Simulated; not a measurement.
# Converging the field response of a Li2Se (111) film, part 3 of 3

Which settings does the induced dipole of a Li2Se (111) film need, and which can be cut?

Plane-wave DFT, PBE, built-in PAW (the session's first sound run).

So far, equivalent conductor thickness p/(ε₀AE) (Å): step 2 (single point, setting first choice, PBE) 8.91; step 16 (run, box 26.7 Å (run 6), PBE) 8.92; step 17 (single point, box 26.7 Å (run 6), PBE) 8.91; step 18 (single point, box 26.7 Å (run 7), PBE) 8.91; step 19 (LDA) 8.94.

### 20. Run, box 26.7 Å (run 8)

This step: plane-wave DFT, r2SCAN, built-in PAW.

input.yaml reads:

```yaml
crystal:
  lattice:
    - [4.24264069, 0.0, 0.0]
    - [-2.12132034, 3.67423461, 0.0]
    - [0.0, 0.0, 26.6602540378]
  atoms:
    - { symbol: Li, position: [0.66666667, 0.33333333, 0.3375811794] }
    - { symbol: Se, position: [0.33333333, 0.66666667, 0.3700649435] }
    - { symbol: Li, position: [0.0, 0.0, 0.4025487076] }
    - { symbol: Li, position: [0.33333333, 0.66666667, 0.4675162359] }
    - { symbol: Se, position: [0.0, 0.0, 0.5] }
    - { symbol: Li, position: [0.66666667, 0.33333333, 0.5324837641] }
    - { symbol: Li, position: [0.0, 0.0, 0.5974512924] }
    - { symbol: Se, position: [0.66666667, 0.33333333, 0.6299350565] }
    - { symbol: Li, position: [0.33333333, 0.66666667, 0.6624188206] }
kpoints:
  mp_grid: { grid: [6, 6, 1] }
hamiltonian:
  xc: r2scan
scf:
  occupations: { method: fixed }
  convergence: { dr2_threshold: 1.0e-10 }
efield:
  axis: 3
  dipole_correction: true
  ramp_position: 0.97
  ramp_width: 0.06
  amplitude: 0.1
output:
  write_potential: true
  write_density: true
  volumetric_format: npy
```

Started as:

```bash
$ dft run input.yaml --threads 2 --pin off --max-ram 3072MiB --backend cpu --events-out ev --progress --plain --runs-dir out
```

Numbers of over 12 decimals in the logs are rounded to 6 here.

The program printed:

```text
[...]
Crystal: 9 atoms, lattice volume = 415.592 Å³
Basis set: ecut = 500 eV, 10567 PW (Γ), exchange–correlation on 128×128×800 points (64 copies of the dense FFT grid, shifted against one another)
Bands: 42, of which v1, the nominal top of the filled ones, is band 33 counted from 1 (32 counted from 0)
Symmetry: 6 space group operations
k-points: 7 of 36 (time reversal used)
[...]
k-point 0: bands = [... 29 lower, -1.4946, -1.4946, -1.2830, -1.2830, 1.8456, 2.3500, 2.7628, 3.5411, ... 5 higher]
  k-point 1: bands = [... 29 lower, -1.9550, -1.7129, -1.6489, -1.4389, 2.1610, 2.6501, 3.0864, 3.9549, ... 5 higher]
  k-point 2: bands = [... 29 lower, -2.3014, -2.0860, -1.7621, -1.7448, 2.7808, 3.1335, 3.5051, 3.9596, ... 5 higher]
  k-point 6: bands = [... 29 lower, -2.8941, -2.3267, -2.2079, -2.0631, 3.8505, 4.0185, 4.3328, 4.8630, ... 5 higher]
[key lines of the parts left out:]
SCF converged after 10 iterations
Free energy (F): -17677.319928 eV
Fermi energy:    -1.282994 eV
Dipole field:    D = 0.032600 V/Å  (p = 0.074874 e·Å, saw-weighted, corrected)
```

The job ended after 22 s (2 threads of Arm Neoverse V1, shared host; peak memory 1.2 GiB).

The dipole corresponds to a conductor 8.691 Å thick, -2.50 % from the first choice, at 2.5 times its CPU time.

### 21. Run, box 26.7 Å (run 9)

This step: plane-wave DFT, PBE, norm-conserving.

input.yaml: that of step 20 with these lines changed.

```diff
@@ -18,3 +18,4 @@
 hamiltonian:
-  xc: r2scan
+  xc: pbe
+  pseudopotentials: { kind: nc }
 scf:
```

The program printed:

```text
[...]
Crystal: 9 atoms, lattice volume = 415.592 Å³
Basis set: ecut = 1170.089609 eV, 37859 PW (Γ)
Bands: 42, of which v1, the nominal top of the filled ones, is band 33 counted from 1 (32 counted from 0)
Symmetry: 6 space group operations
k-points: 7 of 36 (time reversal used)
[...]
k-point 0: bands = [... 29 lower, -1.2027, -1.2027, -0.9885, -0.9885, 1.6288, 2.0935, 2.7199, 3.2608, ... 5 higher]
  k-point 1: bands = [... 29 lower, -1.6633, -1.4253, -1.3544, -1.1472, 1.9537, 2.3835, 3.0673, 3.6562, ... 5 higher]
  k-point 2: bands = [... 29 lower, -2.0007, -1.8003, -1.4645, -1.4557, 2.5422, 2.8716, 3.2366, 3.7396, ... 5 higher]
  k-point 6: bands = [... 29 lower, -2.5924, -2.0397, -1.9027, -1.7694, 3.5663, 3.7332, 4.0452, 4.6119, ... 5 higher]
[key lines of the parts left out:]
SCF converged after 13 iterations
Free energy (F): -11089.079674 eV
Fermi energy:    -0.988520 eV
Dipole field:    D = 0.033411 V/Å  (p = 0.076736 e·Å, saw-weighted, corrected)
```

Wall time 36 s (2 threads); peak memory 1.5 GiB; 71 s of CPU time.

The dipole corresponds to a conductor 8.908 Å thick, -0.07 % from the first choice, at 4.2 times its CPU time.

### 22. Run, box 26.7 Å (run 10)

This step: plane-wave DFT, PBE, JTH PAW.

input.yaml: that of step 21 with these lines changed.

```diff
@@ -19,3 +19,3 @@
   xc: pbe
-  pseudopotentials: { kind: nc }
+  pseudopotentials: { kind: paw, source: jth }
 scf:
```

The program printed:

```text
[...]
k-point 0: bands = [... 14 lower, -1.6890, -1.6890, -1.4737, -1.4737, 1.1373, 1.6021, 2.2071, 2.7599, ... 5 higher]
  k-point 1: bands = [... 14 lower, -2.1510, -1.9128, -1.8415, -1.6332, 1.4616, 1.8912, 2.5507, 3.1619, ... 5 higher]
  k-point 2: bands = [... 14 lower, -2.4905, -2.2891, -1.9520, -1.9428, 2.0489, 2.3779, 2.7438, 3.2443, ... 5 higher]
  k-point 6: bands = [... 14 lower, -3.0831, -2.5289, -2.3920, -2.2594, 3.0718, 3.2385, 3.5521, 4.1212, ... 5 higher]
[key lines of the parts left out:]
SCF converged after 12 iterations
Free energy (F): -8966.441021 eV
Fermi energy:    -1.473697 eV
Dipole field:    D = 0.033464 V/Å  (p = 0.076858 e·Å, saw-weighted, corrected)
```

The job ended after 30 s (2 threads; peak memory 1.8 GiB).

The dipole corresponds to a conductor 8.922 Å thick, +0.09 % from the first choice, at 3.5 times its CPU time.

### 23. Comparing the runs

Times are for 2 threads of Arm Neoverse V1, shared host. Results by setting:

```tsv
no.	setting	equivalent conductor thickness p/(ε₀AE) (Å)	time	memory (GiB)
1	first choice	8.914	8.8 s	0.56
2	cutoff 250 eV	8.905	4.1 s	0.40
3	cutoff 330 eV	8.913	5.9 s	0.47
4	cutoff 600 eV	8.914	14 s	0.82
5	mesh 1x1	10.43	1.5 s	0.38
6	mesh 2x2	9.124	2 s	0.49
7	mesh 3x3	8.935	4.3 s	0.50
8	mesh 12x12	8.915	25 s	0.71
9	vacuum 10 Å	8.900	6.1 s	0.46
10	vacuum 14 Å	8.914	7.4 s	0.51
11	vacuum 26 Å	8.914	11 s	0.67
12	field 0.005 V/Å	8.912	8.4 s	0.56
13	field 0.03 V/Å	8.912	8.4 s	0.56
14	field 0.3 V/Å	8.931	8.9 s	0.56
15	SCF threshold 1e-04 eV	8.921	8.3 s	0.56
16	SCF threshold 1e-06 eV	8.913	7.9 s	0.56
17	SCF threshold 1e-08 eV	8.914	8.2 s	0.57
18	LDA, built-in PAW (420 eV)	8.942	8.2 s	0.55
19	r2SCAN, built-in PAW (500 eV)	8.691	22 s	1.2
20	PBE, norm-conserving (1170 eV)	8.908	36 s	1.5
21	PBE, JTH PAW (1170 eV)	8.922	30 s	1.8
```

### 24. What came out

| Item | Value |
| --- | --- |
| equivalent conductor thickness, first choice | 8.914 Å |
| equivalent conductor thickness, cutoff 600 eV | 8.914 Å |
| equivalent conductor thickness, mesh 1x1 | 10.43 Å |
| equivalent conductor thickness, mesh 2x2 | 9.124 Å |
| equivalent conductor thickness, vacuum 26 Å | 8.914 Å |
| equivalent conductor thickness, LDA, built-in PAW (420 eV) | 8.942 Å |
| equivalent conductor thickness, r2SCAN, built-in PAW (500 eV) | 8.691 Å |

The first choice gives 8.91 Å. Numerical settings off by more than 1 % against it: mesh 1x1 (+17.1 %) and mesh 2x2 (+2.4 %). The cheapest single change that stays within 0.5 % is cutoff 250 eV, at 46 % of the CPU time. Functionals and files move it by +0.3 % (LDA, built-in PAW (420 eV)), -2.5 % (r2SCAN, built-in PAW (500 eV)), -0.1 % (PBE, norm-conserving (1170 eV)) and +0.1 % (PBE, JTH PAW (1170 eV)). The film is symmetric and its atoms are held, so the dipole is the electronic response to the field alone. Times of a few seconds on a shared host rank the settings only roughly. In 2 runs of the series (cutoff 250 eV and vacuum 10 Å) the program warns that electrons reach the sawtooth's ramp, which makes dipole and work function less sure.

[Logs are printed without paths, hosts, clocks, repeated set-up lines and the standing remarks that a program may print on its own settings, such as how far it seeks lower states.]

[Hosts, paths, dates, database ids (printed as entryN), source tags and the programs' standing remarks are cut or masked in the printed files.]

[Maps of the electrostatic potential energy from the program leave out the sawtooth potential of an applied field or a dipole correction, so their vacuum need not be flat; planar profiles and work functions include it.]
